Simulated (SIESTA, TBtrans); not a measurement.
# Green-function transport: 9 atomic layers of InP(001), P-terminated, between Ag(100) leads (relaxed at zero bias, lead layers held)

Which level of theory is enough for the transmission of 9 atomic layers of InP(001), P-terminated, between Ag(100) leads (relaxed at zero bias, lead layers held)? The current runs along the third cell vector; the first and last atoms are layers of the leads.

Program: SIESTA 5.4.2 and TBtrans 5.4.2. Level of theory: PBE, numerical atomic orbitals (DZP), PseudoDojo norm-conserving files converted to PSML; other levels are named step by step, in the first sound run; inputs show where later runs differ. Results are calculated unless marked as measured.

Most raw output is cut from this account.

### 1. Set-up

The cell holds 35 atoms: 26 Ag, 5 P and 4 In. Its edges and angles: a = 4.150 Å, b = 4.150 Å, c = 40.117 Å, α = 90.0°, β = 90.0°, γ = 90.0°. Regions: left electrode layer, 8 atoms (8 Ag); scattering region, 19 atoms (10 Ag, 5 P and 4 In); right electrode layer, 8 atoms (8 Ag). The structure's axis is c.

### 2. Relaxing the channel

The cell was put together by a script, and a conductance hangs on how the channel binds, so the channel relaxes first, in a cell of fixed length. The input lists the atoms that are held; the electrode layers are among them, since they must match the electrode run.

File RELAX.fdf:

```
SystemLabel RELAX
NumberOfAtoms 35
NumberOfSpecies 3
%block ChemicalSpeciesLabel
  1 47 Ag
  2 15 P
  3 49 In
%endblock ChemicalSpeciesLabel
LatticeConstant 1.0 Ang
%block LatticeVectors
  4.150000 0.000000 0.000000
  0.000000 4.150000 0.000000
  0.000000 0.000000 40.117114
%endblock LatticeVectors
AtomicCoordinatesFormat Ang
%block AtomicCoordinatesAndAtomicSpecies
  0.000000 0.000000 1.037500 1
  2.075000 2.075000 1.037500 1
  2.075000 0.000000 3.112500 1
  0.000000 2.075000 3.112500 1
  0.000000 0.000000 5.187500 1
  2.075000 2.075000 5.187500 1
  2.075000 0.000000 7.262500 1
  0.000000 2.075000 7.262500 1
  0.000000 0.000000 9.337500 1
  2.075000 2.075000 9.337500 1
  2.075000 0.000000 11.412500 1
  0.000000 2.075000 11.412500 1
  0.000000 0.000000 12.979145 2
  2.075000 0.000000 14.489623 3
  2.075000 2.075000 16.000101 2
  0.000000 2.075000 17.510579 3
  0.000000 0.000000 19.021057 2
  2.075000 0.000000 20.531535 3
  2.075000 2.075000 22.042013 2
  0.000000 2.075000 23.552491 3
  0.000000 0.000000 25.062969 2
  2.075000 0.000000 26.629614 1
  0.000000 2.075000 26.629614 1
  0.000000 0.000000 28.704614 1
  2.075000 2.075000 28.704614 1
  2.075000 0.000000 30.779614 1
  0.000000 2.075000 30.779614 1
  0.000000 0.000000 32.854614 1
  2.075000 2.075000 32.854614 1
  2.075000 0.000000 34.929614 1
  0.000000 2.075000 34.929614 1
  0.000000 0.000000 37.004614 1
  2.075000 2.075000 37.004614 1
  2.075000 0.000000 39.079614 1
  0.000000 2.075000 39.079614 1
%endblock AtomicCoordinatesAndAtomicSpecies
XC.Functional GGA
XC.Authors PBE
PAO.BasisSize DZP
PAO.EnergyShift 0.01 Ry
PAO.SplitNorm 0.15
Mesh.Cutoff 200 Ry
ElectronicTemperature 1200 K
Spin non-polarized
MaxSCFIterations 100
SCF.MustConverge false
SCF.DM.Tolerance 0.001
SCF.H.Tolerance 0.01 eV
SCF.Mixer.Method Pulay
SCF.Mixer.Weight 0.1
SCF.Mixer.History 8
WriteMullikenPop 1
%block kgrid.MonkhorstPack
  3 0 0 0.0
  0 3 0 0.0
  0 0 1 0.0
%endblock kgrid.MonkhorstPack
MD.TypeOfRun Broyden
MD.Steps 14
MD.MaxForceTol 0.1 eV/Ang
MD.MaxDispl 0.15 Ang
Geometry.Must.Converge false
WriteForces true
WriteMDXmol true
%block Geometry.Constraints
  atom [1 -- 8]
  atom [28 -- 35]
%endblock Geometry.Constraints
```

The run is started by

```sh
$ OMP_NUM_THREADS=1 mpirun -n 4 siesta RELAX.fdf > relax.out
```

Elapsed: 4 min, on 4 MPI ranks of Arm Neoverse V1, shared host; peak memory 1.1 GiB.

Relaxation path:

```tsv
step	energy less that of the first step (eV)
1	0.0000
2	-0.0301
3	-0.1036
4	-0.1643
```

The atoms that moved most (Å):

```tsv
atom	dx	dy	dz	length
Ag11	0.000	0.000	-0.144	0.144
Ag23	0.000	0.000	0.142	0.142
Ag12	0.000	0.000	0.119	0.119
Ag22	0.000	0.000	-0.118	0.118
In20	0.000	0.000	-0.046	0.046
In14	0.000	0.000	0.046	0.046
Ag25	0.000	0.000	0.045	0.045
Ag10	0.000	0.000	-0.039	0.039
```

The relaxed structure:

```xyz
35
Lattice="4.1500 0.0000 0.0000 0.0000 4.1500 0.0000 0.0000 0.0000 40.1171" Properties=species:S:1:pos:R:3 pbc="T T T"
Ag    0.0000    0.0000    1.0375
Ag    2.0750    2.0750    1.0375
Ag    2.0750    0.0000    3.1125
Ag    0.0000    2.0750    3.1125
Ag    0.0000    0.0000    5.1875
Ag    2.0750    2.0750    5.1875
Ag    2.0750    0.0000    7.2625
Ag    0.0000    2.0750    7.2625
Ag    0.0000    0.0000    9.3078
Ag    2.0750    2.0750    9.2988
Ag    2.0750    0.0000   11.2686
Ag    0.0000    2.0750   11.5314
P     0.0000    0.0000   12.9768
In    2.0750    0.0000   14.5357
P     2.0750    2.0750   16.0262
In    0.0000    2.0750   17.5197
P     0.0000    0.0000   19.0206
In    2.0750    0.0000   20.5220
P     2.0750    2.0750   22.0156
In    0.0000    2.0750   23.5062
P     0.0000    0.0000   25.0662
Ag    2.0750    0.0000   26.5118
Ag    0.0000    2.0750   26.7714
Ag    0.0000    0.0000   28.7409
Ag    2.0750    2.0750   28.7501
Ag    2.0750    0.0000   30.7944
Ag    0.0000    2.0750   30.7969
Ag    0.0000    0.0000   32.8546
Ag    2.0750    2.0750   32.8546
Ag    2.0750    0.0000   34.9296
Ag    0.0000    2.0750   34.9296
Ag    0.0000    0.0000   37.0046
Ag    2.0750    2.0750   37.0046
Ag    2.0750    0.0000   39.0796
Ag    0.0000    2.0750   39.0796
```

This step gave:

```
free energy                            : -117815.3092 eV
Fermi energy                           : -2.610 eV
orbitals                               : 631
largest force component on a free atom : 0.06664 eV/Å
geometry steps                         : 5
```

The path lists 4 of the run's 5 geometries; the energy of the last one is missing from the table. From the first geometry to the last the energy changes by -0.174 eV.

### 3. The electrode

This step: PBE, numerical atomic orbitals (DZP), PseudoDojo norm-conserving files converted to PSML; periodic bulk run (SIESTA 5.4.2).

System of this step: principal layer of the lead. The cell holds 8 atoms: 8 Ag. Cell: a = 4.150 Å, b = 4.150 Å, c = 8.300 Å, α = 90.0°, β = 90.0°, γ = 90.0°. The structure's axis is c.

First the electrode alone: a periodic run of one principal layer, saved for the self-energies. Its Fermi level is the reference for all that follows.

File ELEC.fdf:

```
SystemLabel ELEC
NumberOfAtoms 8
NumberOfSpecies 3
%block ChemicalSpeciesLabel
  1 47 Ag
  2 15 P
  3 49 In
%endblock ChemicalSpeciesLabel
LatticeConstant 1.0 Ang
%block LatticeVectors
  4.150000 0.000000 0.000000
  0.000000 4.150000 0.000000
  0.000000 0.000000 8.300000
%endblock LatticeVectors
AtomicCoordinatesFormat Ang
%block AtomicCoordinatesAndAtomicSpecies
  0.000000 0.000000 1.037500 1
  2.075000 2.075000 1.037500 1
  2.075000 0.000000 3.112500 1
  0.000000 2.075000 3.112500 1
  0.000000 0.000000 5.187500 1
  2.075000 2.075000 5.187500 1
  2.075000 0.000000 7.262500 1
  0.000000 2.075000 7.262500 1
%endblock AtomicCoordinatesAndAtomicSpecies
XC.Functional GGA
XC.Authors PBE
PAO.BasisSize DZP
PAO.EnergyShift 0.01 Ry
PAO.SplitNorm 0.15
Mesh.Cutoff 300 Ry
ElectronicTemperature 300 K
Spin non-polarized
MaxSCFIterations 200
SCF.MustConverge true
SCF.DM.Tolerance 0.0001
SCF.H.Tolerance 0.001 eV
SCF.Mixer.Method Pulay
SCF.Mixer.Weight 0.05
SCF.Mixer.History 10
WriteMullikenPop 1
%block kgrid.MonkhorstPack
  6 0 0 0.0
  0 6 0 0.0
  0 0 12 0.0
%endblock kgrid.MonkhorstPack
Diag.ParallelOverK true
TS.HS.Save true
TS.DE.Save true
```

The run is started by

```sh
$ OMP_NUM_THREADS=1 mpirun -n 4 siesta ELEC.fdf > periodic.lead.out
```

It took 26 s on 4 MPI ranks; peak memory 0.82 GiB.

Numbers from this step:

| Property | Result |
| --- | --- |
| free energy | -33737.1020 eV |
| Fermi energy | -2.106 eV |
| orbitals | 152 |
| largest coupling past the next principal layer | 0 eV |

SIESTA lists orbital radii in bohr. The longest on the lead's atoms, 6.90 bohr, is 3.65 Å, so two such orbitals overlap up to 7.30 Å; the nearest atoms of layers two apart are 10.58 Å apart. The projectors of the pseudopotentials let the Hamiltonian reach a little farther than the overlap.

A principal layer may touch only the next one. The stored Hamiltonian has no element past the next layer.

### 4. Self-consistent junction, 0 V, case PBE, DZP, periodic

This step: PBE, numerical atomic orbitals (DZP), PseudoDojo norm-conserving files converted to PSML; periodic run of the junction (SIESTA 5.4.2).

System of this step: 9 atomic layers of InP(001), P-terminated, between Ag(100) leads as built, then relaxed. The cell holds 35 atoms: 26 Ag, 5 P and 4 In. Cell: a = 4.150 Å, b = 4.150 Å, c = 40.117 Å, α = 90.0°, β = 90.0°, γ = 90.0°. Regions: left electrode layer, 8 atoms (8 Ag); scattering region, 19 atoms (10 Ag, 5 P and 4 In); right electrode layer, 8 atoms (8 Ag). The structure's axis is c.

The junction runs as a periodic cell, and its Hamiltonian is saved for the transmission.

File DEV.fdf:

```
SystemLabel DEV
NumberOfAtoms 35
NumberOfSpecies 3
%block ChemicalSpeciesLabel
  1 47 Ag
  2 15 P
  3 49 In
%endblock ChemicalSpeciesLabel
LatticeConstant 1.0 Ang
%block LatticeVectors
  4.150000 0.000000 0.000000
  0.000000 4.150000 0.000000
  0.000000 0.000000 40.117114
%endblock LatticeVectors
AtomicCoordinatesFormat Ang
%block AtomicCoordinatesAndAtomicSpecies
  0.000000 0.000000 1.037500 1
  2.075000 2.075000 1.037500 1
  2.075000 0.000000 3.112500 1
  0.000000 2.075000 3.112500 1
  0.000000 0.000000 5.187500 1
  2.075000 2.075000 5.187500 1
  2.075000 0.000000 7.262500 1
  0.000000 2.075000 7.262500 1
  0.000000 0.000000 9.307782 1
  2.075000 2.075000 9.298752 1
  2.075000 0.000000 11.268570 1
  0.000000 2.075000 11.531377 1
  0.000000 0.000000 12.976816 2
  2.075000 -0.000000 14.535668 3
  2.075000 2.075000 16.026159 2
  0.000000 2.075000 17.519653 3
  0.000000 0.000000 19.020647 2
  2.075000 -0.000000 20.522013 3
  2.075000 2.075000 22.015607 2
  0.000000 2.075000 23.506191 3
  -0.000000 0.000000 25.066221 2
  2.075000 -0.000000 26.511823 1
  0.000000 2.075000 26.771354 1
  -0.000000 -0.000000 28.740941 1
  2.075000 2.075000 28.750077 1
  2.075000 -0.000000 30.794387 1
  -0.000000 2.075000 30.796941 1
  0.000000 0.000000 32.854614 1
  2.075000 2.075000 32.854614 1
  2.075000 0.000000 34.929614 1
  0.000000 2.075000 34.929614 1
  0.000000 0.000000 37.004614 1
  2.075000 2.075000 37.004614 1
  2.075000 0.000000 39.079614 1
  0.000000 2.075000 39.079614 1
%endblock AtomicCoordinatesAndAtomicSpecies
XC.Functional GGA
XC.Authors PBE
PAO.BasisSize DZP
PAO.EnergyShift 0.01 Ry
PAO.SplitNorm 0.15
Mesh.Cutoff 300 Ry
ElectronicTemperature 300 K
Spin non-polarized
MaxSCFIterations 200
SCF.MustConverge true
SCF.DM.Tolerance 0.0001
SCF.H.Tolerance 0.001 eV
SCF.Mixer.Method Pulay
SCF.Mixer.Weight 0.05
SCF.Mixer.History 10
WriteMullikenPop 1
%block kgrid.MonkhorstPack
  6 0 0 0.0
  0 6 0 0.0
  0 0 2 0.0
%endblock kgrid.MonkhorstPack
%block TS.Elecs
  Left
  Right
%endblock TS.Elecs
%block TS.Elec.Left
  HS ELEC.TSHS
  DM-init bulk
  chemical-potential Left
  semi-inf-direction -A3
  electrode-position 1
  bulk true
  Eta 0.0001 eV
  Out-of-core true
  tbt.Out-of-core false
%endblock TS.Elec.Left
%block TS.Elec.Right
  HS ELEC.TSHS
  DM-init bulk
  chemical-potential Right
  semi-inf-direction +A3
  electrode-position end -1
  bulk true
  Eta 0.0001 eV
  Out-of-core true
  tbt.Out-of-core false
%endblock TS.Elec.Right
%block TS.ChemPots
  Left
  Right
%endblock TS.ChemPots
%block TS.ChemPot.Left
  mu V/2
  contour.eq
    begin
      C-Left
      T-Left
    end
%endblock TS.ChemPot.Left
%block TS.Contour.C-Left
  part circle
  from -110.0 eV + V/2 to -10 kT + V/2
  points 40
  method g-legendre
%endblock TS.Contour.C-Left
%block TS.Contour.T-Left
  part tail
  from prev to inf
  points 10
  method g-fermi
%endblock TS.Contour.T-Left
%block TS.ChemPot.Right
  mu -V/2
  contour.eq
    begin
      C-Right
      T-Right
    end
%endblock TS.ChemPot.Right
%block TS.Contour.C-Right
  part circle
  from -110.0 eV - V/2 to -10 kT - V/2
  points 40
  method g-legendre
%endblock TS.Contour.C-Right
%block TS.Contour.T-Right
  part tail
  from prev to inf
  points 10
  method g-fermi
%endblock TS.Contour.T-Right
TS.Elecs.Neglect.Principal true
TS.Contours.Eq.Pole 2.5 eV
%block TS.Contours.nEq
  neq
%endblock TS.Contours.nEq
%block TS.Contour.nEq.neq
  part line
  from -|V|/2 - 5 kT to |V|/2 + 5 kT
  delta 0.02 eV
  method mid-rule
%endblock TS.Contour.nEq.neq
Diag.ParallelOverK true
SaveElectrostaticPotential true
DM.UseSaveDM true
SolutionMethod diagon
TS.HS.Save true
```

The run is started by

```sh
$ OMP_NUM_THREADS=1 mpirun -n 4 siesta DEV.fdf > periodic.scf0.out
```

It took 6.4 min on 4 MPI ranks; peak memory 1.5 GiB.

Numbers from this step:

```
free energy  : -117817.0533 eV
Fermi energy : -2.699 eV
orbitals     : 631
lead step    : 8.94e-4 eV
```

This run is periodic; the leads' self-energies come in only at the next step. Counted from each run's Fermi level, the end layer's on-site energies lie 8.9e-4 eV from those of the bulk electrode, a small step on average.

### 5. T(E) at 0 V, case PBE, DZP, periodic

This step: PBE, numerical atomic orbitals (DZP), PseudoDojo norm-conserving files converted to PSML; Hamiltonian of the periodic cell between leads' self-energies (TBtrans 5.4.2).

With the Hamiltonian fixed, the transmission follows on an energy grid along the real axis; no further self-consistency is needed.

File TBT.fdf:

```
TS.Voltage 0 eV
TBT.HS DEV.TSHS
%block TBT.k
  12 0 0 0.0
  0 12 0 0.0
  0 0 1 0.0
%endblock TBT.k
%block TBT.Contour.line
  from -1.02 eV to 1.02 eV
  delta 0.04 eV
  method mid-rule
%endblock TBT.Contour.line
TBT.T.Bulk true
TBT.DOS.Gf true
TBT.T.Eig 0
TBT.Elecs.Eta 0.0001 eV
%include DEV.fdf
```

The run is started by

```sh
$ OMP_NUM_THREADS=1 mpirun -n 4 tbtrans TBT.fdf > periodic.tbt0.out
```

The job ended after 6.2 min (4 MPI ranks; peak memory 0.23 GiB).

Numbers from this step:

```yaml
transmission_at_the_fermi_level: 0.02916
open_channels_of_the_lead: 1.840
conductance: 0.03149 G₀
conductance_per_area: 1.42e13 S/m²
```

One spin. The transmission by energy, zero at the Fermi level:

```tsv
energy (eV)	transmission
-1.000	0.106
-0.960	0.116
-0.920	0.112
-0.880	0.0985
-0.800	0.0638
-0.720	0.0562
-0.640	0.0373
-0.600	0.0437
-0.520	0.0349
-0.440	0.0390
-0.360	0.0462
-0.320	0.0496
-0.280	0.0633
-0.240	0.0496
-0.160	0.0326
-0.120	0.0303
-0.080	0.0571
-0.040	0.0313
0.000	0.0292
0.040	0.0278
0.120	0.0287
0.160	0.0293
0.240	0.0309
0.320	0.0304
0.360	0.0309
0.440	0.0324
0.520	0.0352
0.600	0.0390
0.640	0.0414
0.720	0.0474
0.800	0.0556
0.880	0.0663
0.920	0.0728
1.000	0.0883
```

At the mean Fermi level; k in fractions of b1, b2. Transmission by k, the first 40 of 74 rows:

```tsv
k1	k2	weight	t
-0.4167	0	0.01389	0.09394
-0.3333	0	0.01389	0.09795
-0.25	0	0.01389	0.08569
-0.1667	0	0.01389	0.02306
-0.08333	0	0.01389	0.1876
0	0	0.006944	0.7543
0.5	0	0.006944	0.09506
-0.4167	0.08333	0.01389	0.02512
-0.3333	0.08333	0.01389	0.01804
-0.25	0.08333	0.01389	0.05098
-0.1667	0.08333	0.01389	0.0321
-0.08333	0.08333	0.01389	0.01009
0	0.08333	0.01389	0.1897
0.08333	0.08333	0.01389	0.01009
0.1667	0.08333	0.01389	0.0321
0.25	0.08333	0.01389	0.05098
0.3333	0.08333	0.01389	0.01804
0.4167	0.08333	0.01389	0.02512
0.5	0.08333	0.01389	0.02527
-0.4167	0.1667	0.01389	0.00143
-0.3333	0.1667	0.01389	0.002376
-0.25	0.1667	0.01389	0.003915
-0.1667	0.1667	0.01389	0.01214
-0.08333	0.1667	0.01389	0.03198
0	0.1667	0.01389	0.02281
0.08333	0.1667	0.01389	0.03198
0.1667	0.1667	0.01389	0.01214
0.25	0.1667	0.01389	0.003915
0.3333	0.1667	0.01389	0.002376
0.4167	0.1667	0.01389	0.00143
0.5	0.1667	0.01389	0.0016
-0.4167	0.25	0.01389	8.65e-4
-0.3333	0.25	0.01389	6.94e-4
-0.25	0.25	0.01389	6.52e-4
-0.1667	0.25	0.01389	0.00389
-0.08333	0.25	0.01389	0.05013
0	0.25	0.01389	0.08421
0.08333	0.25	0.01389	0.05013
0.1667	0.25	0.01389	0.00389
0.25	0.25	0.01389	6.52e-4
```

Mulliken DOS an atom, one spin over height of the atomic layer and energy from the Fermi level.

Ten even steps from '_' (0.016 states/eV) to '@' (0.370 states/eV), each cell a mean:
```
::::....__________....::--::
::::....__________....::::::
--::....__________....::--::
--::....__________....::----
--::....__________....::----
--::....__________....::----
--::....__________....::----
--::::..__________..::::--==
--::==..__________..==::--::
::--**..__________..**--::::
::::==..__________..==::--::
--==@@....______..::@@==--::
--::==....______....==::--::
----==....______....==----::
----++....______....++------
----##....______....##------
::--**....______....**------
::--**....______....**--::::
::::++....__..__....++--::::
::::**..::__..__::..**--::::
::::++..::__..__::..++::::::
::--%%::--..::..--::%%--::::
```
Columns: height of the atomic layer (Å) from 9.30 to 30.8 (not evenly spaced); rows upwards: energy from the Fermi level (eV) from -1 to 1.

One spin. The open channels of the lead by energy, zero at the Fermi level:

energy (eV), open channels of the lead and a bar from the least value:
```
   -1.000       1.53 
   -0.920       1.56 ##
   -0.800       1.67 #########
   -0.720       1.67 #########
   -0.600       1.67 #########
   -0.520       1.70 ###########
   -0.440       1.76 ###############
   -0.320       1.81 ###################
   -0.240       1.78 #################
   -0.160       1.84 #####################
   -0.040       1.84 #####################
    0.000       1.84 #####################
    0.040       1.84 #####################
    0.160       1.78 #################
    0.240       1.87 #######################
    0.320       1.92 ##########################
    0.440       1.87 #######################
    0.520       1.92 ##########################
    0.600       1.92 ##########################
    0.720       1.92 ##########################
    0.800       1.98 ##############################
    0.920       1.92 ##########################
    1.000       1.92 ##########################
```

One spin; device region. Density of states, device against energy, zero at the Fermi level; read off at these points:

```tsv
energy (eV)	density of states, device (states/eV)
-1.000	3.05
-0.920	2.01
-0.880	1.97
-0.800	2.11
-0.760	2.24
-0.720	1.87
-0.640	2.21
-0.600	2.22
-0.520	2.25
-0.440	2.22
-0.400	2.38
-0.360	2.22
-0.320	2.00
-0.240	2.07
-0.160	1.66
-0.120	1.67
-0.080	4.29
-0.040	1.63
0.000	1.60
0.040	1.78
0.120	1.58
0.160	2.28
0.240	1.63
0.320	1.84
0.360	1.81
0.440	1.46
0.520	1.57
0.600	1.59
0.640	1.59
0.720	1.59
0.800	1.59
0.880	1.58
0.920	1.60
1.000	1.66
```

The conductance is 0.0315 G0. By hand: With G0 = 2e²/h = 77.48 µS, G = 0.0315 × 77.48 µS = 2.44 µS, a resistance of 410 kΩ a cell. Per area that is a resistance of 0.0706 Ω µm². The largest transmission lies at normal incidence, 0.75.

(Continued in part 2 of 2.)

[Logs are printed without paths, hosts, clocks, repeated set-up lines and the standing remarks that a program may print on its own settings, such as how far it seeks lower states.]

[Hosts, paths, dates, database ids (printed as entryN), source tags and the programs' standing remarks are cut or masked in the printed files.]
